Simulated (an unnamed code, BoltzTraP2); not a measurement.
**CdSiN2 (invented, CuAu-ordered zincblende type): deformation potentials from strained cells**

Aim: how do the band edges of CdSiN2 (invented, CuAu-ordered zincblende type) move and split under small strains? The cell was relaxed beforehand at this level; its volume lies 12.8 % under that of the starting entry.

Method: DFT PBEsol, scalar-relativistic, plane waves, PAW, in the unnamed code.

## (1) Set-up

The structure is tetragonal, space group P-4m2 (No. 115). The conventional cell has a = 3.038 Å, b = 3.038 Å, c = 5.073 Å, α = 90.00°, β = 90.00°, γ = 90.00°. Cd has 4 N at 2.22 Å nearest. Si has 4 N at 1.78 Å nearest. Nearest to N lie 2 Si at 1.78 Å and 2 Cd at 2.22 Å. Farther neighbours and most contacts between anions are not listed.

Structure file:

```
Cd Si N
1.0
     3.03759    0.00000    0.00000
     0.00000    3.03759    0.00000
     0.00000    0.00000    5.07274
Cd Si N
1 1 2
Direct
  0.00000 0.00000 0.00000
  0.50000 0.50000 0.50000
  0.00000 0.50000 0.31798
  0.50000 0.00000 0.68202
```

## (2) Tight relaxation

The runs that follow take small differences, which need a base closer to rest than an ordinary relaxation gives.

input.yaml reads:

```yaml
crystal:
  lattice:
    - [3.0375942773, 0.0, 0.0]
    - [0.0, 3.0375942773, 0.0]
    - [0.0, 0.0, 5.0727373573]
  atoms:
    - { symbol: Cd, position: [0.0, 0.0, 0.0] }
    - { symbol: Si, position: [0.5, 0.5, 0.5] }
    - { symbol: "N", position: [0.0, 0.5, 0.3179808497] }
    - { symbol: "N", position: [0.5, 0.0, 0.6820191503] }
kpoints:
  mp_grid: { grid: [10, 10, 6] }
hamiltonian:
  xc: pbesol
scf:
  occupations: { method: fixed }
output:
  forces: true
  stress: true
  eigenvalues: true
relax:
  adjacent_minimum: "off"
  f_tol: 0.001
  max_steps: 60
  cell: { stress_tol: 0.01 }
```

Run with:

```
> dft run input.yaml --threads 2 --pin off --max-ram 5120MiB --backend cpu --events-out ev --progress --plain --runs-dir out
```

Numbers of over 12 decimals in the logs are rounded to 6 here.

The log of the run:

```text
Engine: dft, aarch64-unknown-linux-gnu
Pseudopotentials: kind: paw
Pseudopotential: Cd, paw, valence charge 20, recommended cutoff 420 eV (normal), Cd.paw
Pseudopotential: Si, paw, valence charge 4, recommended cutoff 420 eV (normal), Si.paw
Pseudopotential: N, paw, valence charge 5, recommended cutoff 420 eV (normal), N.paw
Functional definition: PBEsol
  exchange = pbesol_x
[...]
F+E_penalty+E_count = -9564.51536073 eV   max|allowed force component| = 7.480e-4 eV/Å   (the final SCF, on the basis selected at the relaxed cell)
  cell:  # Å, volume = 46.8031 Å³
    - [3.037638, 0, 0]
    - [0, 3.037638, 0.0]
    - [0, 0.0, 5.072272]
  atoms:
    - { symbol: Cd, position: [0, 0, 0.0] }
    - { symbol: Si, position: [0.5, 0.5, 0.5] }
    - { symbol: N, position: [0, 0.5, 0.317977] }
    - { symbol: N, position: [0.5, 0, 0.682023] }
[key lines of the parts left out:]
SCF converged after 6 iterations
Free energy (F): -9564.515361 eV
Fermi energy:    11.643219 eV
P = ⅓ Tr σ = -0.0031 GPa (-0.031 kbar)
```

It took 11 s on 2 threads of Arm Neoverse V2, shared host; peak memory 0.4 GiB.

Little changed from the start: no atom moved by 0.005 Å and no cell edge by 0.1 %.

Numbers from this step:

| Property | Result |
| --- | --- |
| free energy | -9564.5154 eV |
| pressure | -0.003122 GPa |
| energy per atom | -2391.1288 eV |
| volume per atom | 11.70 Å³ |
| VBM k | 0, -0.5, -0.5 |
| CBM k | 0, 0, 0 |
| gap on the ground-state mesh | 1.170 eV |
| direct gap on the ground-state mesh | 1.189 eV |

## (3) Curvature at the band edges

Central differences along 13 directions give the curvature at each extremum. Two step lengths are used, which the caption names.

input.yaml reads:

```yaml
crystal:
  lattice:
    - [3.037637888, 0.0, 0.0]
    - [0.0, 3.037637888, 0.0]
    - [0.0, 0.0, 5.072272005]
  atoms:
    - { symbol: Cd, position: [0.0, 0.0, 0.0] }
    - { symbol: Si, position: [0.5, 0.5, 0.5] }
    - { symbol: "N", position: [0.0, 0.5, 0.3179772032] }
    - { symbol: "N", position: [0.5, 0.0, 0.6820227968] }
kpoints:
  mp_grid: { grid: [10, 10, 6] }
hamiltonian:
  xc: pbesol
scf:
  occupations: { method: gaussian, width: 0.01 }
  n_extra_bands: 10
output:
  eigenvalues: true
  eigenstates:
    kpoints:
      - [0.0, 0.0, 0.0]
      - [0.003867641, 0.0, 0.0]
      - [0.0, 0.003867641, 0.0]
      - [0.0, 0.0, 0.006458217]
      - [0.002734835, 0.002734835, 0.0]
      - [0.002734835, -0.002734835, 0.0]
      - [0.002734835, 0.0, 0.004566649]
      - [0.002734835, 0.0, -0.004566649]
      [... 151 more points cut here ...]
checkpoint:
  read: start.run
  write: ck
  compress: false
  write_wavefunctions: false
  write_every: 100000
```

The log of the run:

```text
Warning: checkpoint.read: basis.xc_grid differs: saved 2, current 1 (points along each axis for each point of the dense box; where the key is left out runs that use forces, runs that use the stress, dielectric runs by a finite field, finite-displacement phonons, runs of phonons.displacement_patterns under a GGA or a meta-GGA, phonons by method: dfpt, dielectric runs by the response, runs on support functions, runs on [...]
[...]
--- Band table (eV; the first three rows and the last of 84) ---
  k-point 0: bands = [... 13 lower, 7.6781, 9.1442, 11.6241, 11.6241, 12.8131, 15.9137, 17.9067, 22.3686, ... 6 higher]
  k-point 1: bands = [... 13 lower, 7.7681, 8.8670, 11.5106, 11.5106, 13.2454, 15.8186, 17.6975, 21.1277, ... 6 higher]
  k-point 2: bands = [... 13 lower, 7.9604, 8.2717, 11.2729, 11.2729, 14.2874, 15.6256, 16.9333, 20.0322, ... 6 higher]
  k-point 83: bands = [... 13 lower, 7.3478, 8.1846, 8.1846, 9.7569, 17.1601, 17.1601, 19.1665, 19.1665, ... 6 higher]
[key lines of the parts left out:]
SCF converged after 6 iterations
Free energy (F): -9564.515358 eV
Fermi energy:    12.228166 eV
```

Elapsed: 10 s, on 2 threads; peak memory 0.39 GiB; 20 s of CPU time.

Numbers from this step:

```
gap                             : 1.170 eV
least direct gap at the extrema : 1.189 eV
```

Principal masses from central differences at 0.008 and 0.03 1/Å; none where several bands meet, where no mass tensor could be fitted or where the gap at the point is too small for a parabola. Band extrema:

```
      band  point  k1    k2    k3  valleys in the zone  degeneracy  E - E_VBM (eV)  direct gap there (eV)  m1 (m_e)  m2 (m_e)  m3 (m_e)  DOS mass of one valley (m_e)  conductivity mass (m_e)  non-parabolicity (1/eV)
conduction      Γ   0     0     0                    1           1            1.17                  1.189     0.178     0.178     0.348                         0.223                    0.213                        -
   valence      R   0  -0.5  -0.5                    2           1               0                  3.229     0.973      3.56      4.98                          2.58                     1.99                        -
   valence      Γ   0     0     0                    1           2         -0.0192                  1.189         -         -         -                             -                        -                        -
```

The refined gap is 1.170 eV, within a few meV of the value on the ground-state mesh.

## (4) Strained cell: uniform, +0.5 %

Uniform scaling of the cell gives the volume potentials and the stiffness against it.

The cell differs from the one that the last finished run ended in (a 3.038 → 3.053 Å, b 3.038 → 3.053 Å, c 5.072 → 5.098 Å).

input.yaml reads:

```yaml
crystal:
  lattice:
    - [3.0528260774, 0.0, 0.0]
    - [0.0, 3.0528260774, 0.0]
    - [0.0, 0.0, 5.0976333651]
  atoms:
    - { symbol: Cd, position: [0.0, 0.0, 0.0] }
    - { symbol: Si, position: [0.5, 0.5, 0.5] }
    - { symbol: "N", position: [0.0, 0.5, 0.3179772032] }
    - { symbol: "N", position: [0.5, 0.0, 0.6820227968] }
kpoints:
  mp_grid: { grid: [8, 8, 4] }
hamiltonian:
  xc: pbesol
scf:
  occupations: { method: gaussian, width: 0.01 }
  n_extra_bands: 7
output:
  forces: true
  stress: true
  eigenvalues: true
  eigenstates: { kpoints: [[0.0, 0.0, 0.0], [0.0, 0.5, 0.5], [0.5, 0.0, 0.5]] }
  write_potential: true
  volumetric_format: npy
relax:
  adjacent_minimum: "off"
  f_tol: 0.002
  max_steps: 30
```

The log of the run:

```text
[...]
k-point 44: bands = [... 13 lower, 7.1841, 7.9851, 7.9851, 9.5301, 16.8814, 16.8814, 18.8450, 18.8450, ... 3 higher]
--- Relaxed structure (3 steps of the walk, 3 accepted, 0 SCFs on fresh bases) ---
  F+E_penalty+E_count = -9564.50868120 eV   max|allowed force component| = 5.973e-5 eV/Å
  atoms:
    - { symbol: Cd, position: [0, 0.0, 0.0] }
    - { symbol: Si, position: [0.5, 0.5, 0.5] }
    - { symbol: N, position: [0, 0.5, 0.318413] }
    - { symbol: N, position: [0.5, 0.0, 0.681587] }
[key lines of the parts left out:]
SCF converged after 6 iterations
Free energy (F): -9564.508681 eV
Fermi energy:    11.943515 eV
P = ⅓ Tr σ = -2.7702 GPa (-27.702 kbar)
```

It took 6.8 s on 2 threads; peak memory 0.37 GiB; 13 s of CPU time.

Hardly anything moved in the relaxation; the energy changed by under 0.2 meV an atom.

A gap read on the k-mesh alone can miss the band edges.

From the run's Fermi level; bands 1 to 17 are filled. Levels at the listed points:

```
 k1   k2   k3  band 15 (eV)  band 16 (eV)  band 17 (eV)  band 18 (eV)  band 19 (eV)  band 20 (eV)
  0    0    0        -3.009        -0.565        -0.565         0.542         3.674         5.606
  0  0.5  0.5        -2.383        -1.907       -0.5421         2.616         3.422         5.515
0.5    0  0.5        -2.383        -1.907       -0.5421         2.616         3.422         5.515
```

The pressure is -2.77 GPa.

## (5) Strained cell: uniform, -0.5 %

The opposite sign, so that central differences cancel the even orders.

The cell differs from the one that the last finished run ended in (a 3.053 → 3.022 Å, b 3.053 → 3.022 Å, c 5.098 → 5.047 Å).

Edit input.yaml of step 4 so:

```diff
@@ -2,5 +2,5 @@
   lattice:
-    - [3.0528260774, 0.0, 0.0]
-    - [0.0, 3.0528260774, 0.0]
-    - [0.0, 0.0, 5.0976333651]
+    - [3.0224496985, 0.0, 0.0]
+    - [0.0, 3.0224496985, 0.0]
+    - [0.0, 0.0, 5.046910645]
   atoms:
```

The log of the run:

```text
[...]
Crystal: 4 atoms, lattice volume = 46.105 Å³
Basis set: ecut = 420 eV, 873 PW (Γ), exchange–correlation on 48×48×72 points (8 copies of the dense FFT grid, shifted against one another)
Bands: 24, of which v1, the nominal top of the filled ones, is band 17 counted from 1 (16 counted from 0)
Symmetry: 8 space group operations
[...]
k-point 44: bands = [... 13 lower, 7.5158, 8.3888, 8.3888, 9.9898, 17.4445, 17.4445, 19.4941, 19.4941, ... 3 higher]
--- Relaxed structure (3 steps of the walk, 3 accepted, 0 SCFs on fresh bases) ---
  F+E_penalty+E_count = -9564.50865085 eV   max|allowed force component| = 5.763e-5 eV/Å
  atoms:
    - { symbol: Cd, position: [0, 0.0, 0] }
    - { symbol: Si, position: [0.500000, 0.500000, 0.5] }
    - { symbol: N, position: [0, 0.500000, 0.317565] }
    - { symbol: N, position: [0.500000, 0.0, 0.682435] }
[key lines of the parts left out:]
SCF converged after 6 iterations
Free energy (F): -9564.508651 eV
Fermi energy:    12.518622 eV
P = ⅓ Tr σ = 2.9560 GPa (29.560 kbar)
```

Elapsed: 6.6 s, on 2 threads; peak memory 0.37 GiB; 13 s of CPU time.

Hardly anything moved in the relaxation; the energy changed by under 0.2 meV an atom.

From the run's Fermi level; bands 1 to 17 are filled. Levels at the listed points:

```
 k1   k2   k3  band 15 (eV)  band 16 (eV)  band 17 (eV)  band 18 (eV)  band 19 (eV)  band 20 (eV)
  0    0    0         -3.16       -0.6436       -0.6436        0.6274         3.698         5.751
  0  0.5  0.5        -2.496        -2.036       -0.6274         2.672         3.527         5.614
0.5    0  0.5        -2.496        -2.036       -0.6274         2.672         3.527         5.614
```

The pressure is 2.96 GPa.

## (6) Strained cell: along x, +0.5 %

A stretch along x gives the potentials and stresses for that axis.

The cell differs from the one that the last finished run ended in (a 3.022 → 3.053 Å, b 3.022 → 3.038 Å, c 5.047 → 5.072 Å).

Edit input.yaml of step 5 so:

```diff
@@ -2,5 +2,5 @@
   lattice:
-    - [3.0224496985, 0.0, 0.0]
-    - [0.0, 3.0224496985, 0.0]
-    - [0.0, 0.0, 5.046910645]
+    - [3.0528260774, 0.0, 0.0]
+    - [0.0, 3.037637888, 0.0]
+    - [0.0, 0.0, 5.072272005]
   atoms:
```

The log of the run:

```text
[...]
Crystal: 4 atoms, lattice volume = 47.037 Å³
Basis set: ecut = 420 eV, 901 PW (Γ), exchange–correlation on 48×48×72 points (8 copies of the dense FFT grid, shifted against one another)
Bands: 24, of which v1, the nominal top of the filled ones, is band 17 counted from 1 (16 counted from 0)
Symmetry: 4 space group operations
[...]
--- Relaxed structure (4 steps of the walk, 4 accepted, 0 SCFs on fresh bases) ---
  F+E_penalty+E_count = -9564.51356164 eV   max|allowed force component| = 1.491e-3 eV/Å
  atoms:
    - { symbol: Cd, position: [0.0, 0, -0.000461006] }
    - { symbol: Si, position: [0.500000, 0.500000, 0.499802] }
    - { symbol: N, position: [0.0, 0.500000, 0.318504] }
    - { symbol: N, position: [0.500000, 0, 0.682155] }
[key lines of the parts left out:]
SCF converged after 6 iterations
Free energy (F): -9564.513562 eV
Fermi energy:    12.141709 eV
P = ⅓ Tr σ = -0.9269 GPa (-9.269 kbar)
```

Elapsed: 14 s, on 2 threads; peak memory 0.4 GiB; 28 s of CPU time.

Hardly anything moved in the relaxation; the energy changed by under 0.2 meV an atom.

From the run's Fermi level; bands 1 to 17 are filled. Levels at the listed points:

```
 k1   k2   k3  band 15 (eV)  band 16 (eV)  band 17 (eV)  band 18 (eV)  band 19 (eV)  band 20 (eV)
  0    0    0        -3.067       -0.6222       -0.5794        0.5623         3.671         5.634
  0  0.5  0.5        -2.416         -1.95       -0.6081         2.623         3.477           5.5
0.5    0  0.5        -2.435        -1.943       -0.5623         2.646          3.45         5.565
```

## (7) Strained cell: along x, -0.5 %

The opposite sign, so that central differences cancel the even orders.

The cell differs from the one that the last finished run ended in (a 3.053 → 3.022 Å).

Edit input.yaml of step 6 so:

```diff
@@ -2,3 +2,3 @@
   lattice:
-    - [3.0528260774, 0.0, 0.0]
+    - [3.0224496985, 0.0, 0.0]
     - [0.0, 3.037637888, 0.0]
```

The log of the run:

```text
[...]
Crystal: 4 atoms, lattice volume = 46.569 Å³
Basis set: ecut = 420 eV, 881 PW (Γ), exchange–correlation on 48×48×72 points (8 copies of the dense FFT grid, shifted against one another)
Bands: 24, of which v1, the nominal top of the filled ones, is band 17 counted from 1 (16 counted from 0)
Symmetry: 4 space group operations
[...]
k-point 74: bands = [... 13 lower, 7.4069, 8.2436, 8.2689, 9.8395, 17.2273, 17.2610, 19.2442, 19.2527, ... 3 higher]
--- Relaxed structure (4 steps of the walk, 4 accepted, 0 SCFs on fresh bases) ---
  F+E_penalty+E_count = -9564.51357808 eV   max|allowed force component| = 1.362e-3 eV/Å
  atoms:
    - { symbol: Cd, position: [0, 0, 0.000464066] }
    - { symbol: Si, position: [0.500000, 0.5, 0.500206] }
    - { symbol: N, position: [0, 0.5, 0.317457] }
    - { symbol: N, position: [0.500000, 0, 0.681873] }
[key lines of the parts left out:]
SCF converged after 6 iterations
Free energy (F): -9564.513578 eV
Fermi energy:    12.338488 eV
P = ⅓ Tr σ = 0.9345 GPa (9.345 kbar)
```

Elapsed: 14 s, on 2 threads; peak memory 0.4 GiB; 27 s of CPU time.

No atom moved by 0.005 Å in the relaxation.

From the run's Fermi level; bands 1 to 17 are filled. Levels at the listed points:

```
 k1   k2   k3  band 15 (eV)  band 16 (eV)  band 17 (eV)  band 18 (eV)  band 19 (eV)  band 20 (eV)
  0    0    0        -3.124       -0.6509       -0.6081        0.5837         3.675         5.703
  0  0.5  0.5        -2.486        -2.015       -0.5837         2.641         3.449         5.609
0.5    0  0.5        -2.466        -2.022       -0.6292          2.62         3.476         5.541
```

## (8) Strained cell: along z, +0.5 %

A stretch along z gives the potentials and stresses for that axis.

The cell differs from the one that the last finished run ended in (a 3.022 → 3.038 Å, c 5.072 → 5.098 Å).

Edit input.yaml of step 7 so:

```diff
@@ -2,5 +2,5 @@
   lattice:
-    - [3.0224496985, 0.0, 0.0]
+    - [3.037637888, 0.0, 0.0]
     - [0.0, 3.037637888, 0.0]
-    - [0.0, 0.0, 5.072272005]
+    - [0.0, 0.0, 5.0976333651]
   atoms:
```

The log of the run:

```text
[...]
Crystal: 4 atoms, lattice volume = 47.037 Å³
Basis set: ecut = 420 eV, 897 PW (Γ), exchange–correlation on 48×48×72 points (8 copies of the dense FFT grid, shifted against one another)
Bands: 24, of which v1, the nominal top of the filled ones, is band 17 counted from 1 (16 counted from 0)
Symmetry: 8 space group operations
[...]
k-point 44: bands = [... 13 lower, 7.2992, 8.1251, 8.1251, 9.6911, 17.0473, 17.0473, 19.0051, 19.0051, ... 3 higher]
--- Relaxed structure (3 steps of the walk, 3 accepted, 0 SCFs on fresh bases) ---
  F+E_penalty+E_count = -9564.51368883 eV   max|allowed force component| = 2.041e-5 eV/Å
  atoms:
    - { symbol: Cd, position: [0, 0.0, 0.0] }
    - { symbol: Si, position: [0.5, 0.5, 0.5] }
    - { symbol: N, position: [0, 0.5, 0.318026] }
    - { symbol: N, position: [0.5, 0.0, 0.681974] }
[key lines of the parts left out:]
SCF converged after 6 iterations
Free energy (F): -9564.513689 eV
Fermi energy:    12.138084 eV
P = ⅓ Tr σ = -0.9961 GPa (-9.961 kbar)
```

The job ended after 6.6 s (2 threads; peak memory 0.37 GiB; 13 s of CPU time).

From the run's Fermi level; bands 1 to 17 are filled. Levels at the listed points:

```
 k1   k2   k3  band 15 (eV)  band 16 (eV)  band 17 (eV)  band 18 (eV)  band 19 (eV)  band 20 (eV)
  0    0    0        -3.066        -0.593        -0.593        0.5632         3.678         5.675
  0  0.5  0.5        -2.434        -1.978       -0.5632         2.611          3.42         5.558
0.5    0  0.5        -2.434        -1.978       -0.5632         2.611          3.42         5.558
```

(Continued in part 2 of 2.)

[Launcher and loader lines and one remark on files are left out of these logs.]

[Logs are printed without paths, hosts, clocks, repeated set-up lines and the standing remarks that a program may print on its own settings, such as how far it seeks lower states.]

[Hosts, paths, dates, database ids (printed as entryN), source tags and the programs' standing remarks are cut or masked in the printed files.]
